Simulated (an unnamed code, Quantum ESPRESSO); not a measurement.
# In2Te2, 1 layer: the energy at a withheld member of a series

Method. Quantum ESPRESSO 7.5, PBE, GBRV ultrasoft. Cell and atoms are first relaxed; each strained cell is then held and the atoms relax in it. A periodic run with 15 Å of vacuum in the starting cell gives the vacuum levels, and bands follow along a path. The series steps biaxial strain. Energies count from the lowest.

```tsv
biaxial strain	energy (eV)
-4 %	0.0959
-3 %	0.0529
-2 %	0.0232
-1 %	0.0058
1 %	0.0049
2 %	0.0199
3 %	0.0442
4 %	0.0771
```

**Question.** What is the energy at 0 %?

**Fit.** The rows at -1 % and 1 % give a slope of (0.0049 − (0.0058))/(1 − (−1)) = −0.00045, so a straight line gives 0.0053 eV. A parabola through these and the row at -2 % gives −0.0003 eV.

**Check.** 0.0000 eV. The line misses by +0.0053 and the parabola by −0.0003 eV. The parabola does better.

**Limits.** Semilocal gaps are too small; the 1×1 cell can't ripple over many cells under compression as a free sheet would. No spin-orbit coupling.

Measured cost of this study's runs, whether or not they are used above (PBE, InTe, 4 atoms), all on 8 MPI ranks of Arm Neoverse V1, shared host:

| program | run | k-mesh | cutoff | runs | wall time |
| --- | --- | --- | --- | --- | --- |
| Quantum ESPRESSO's pw.x | relaxation of atoms | 12×12×1 | 50 Ry | 9 | 30 s to 4.7 min each |
| Quantum ESPRESSO's pw.x | SCF | 12×12×1 | 40 Ry | 9 | 16 to 23 s each |
| Quantum ESPRESSO's pp.x | post-processing | – | – | 9 | 0.94 to 0.99 s each |
| Quantum ESPRESSO's pw.x | bands at fixed density | – | 40 Ry | 9 | 17 to 25 s each |

Each time is that of one step. Some steps read the files of earlier runs, which need not all be listed here.

[Logs are printed without paths, hosts, clocks, repeated set-up lines and the standing remarks that a program may print on its own settings, such as how far it seeks lower states.]
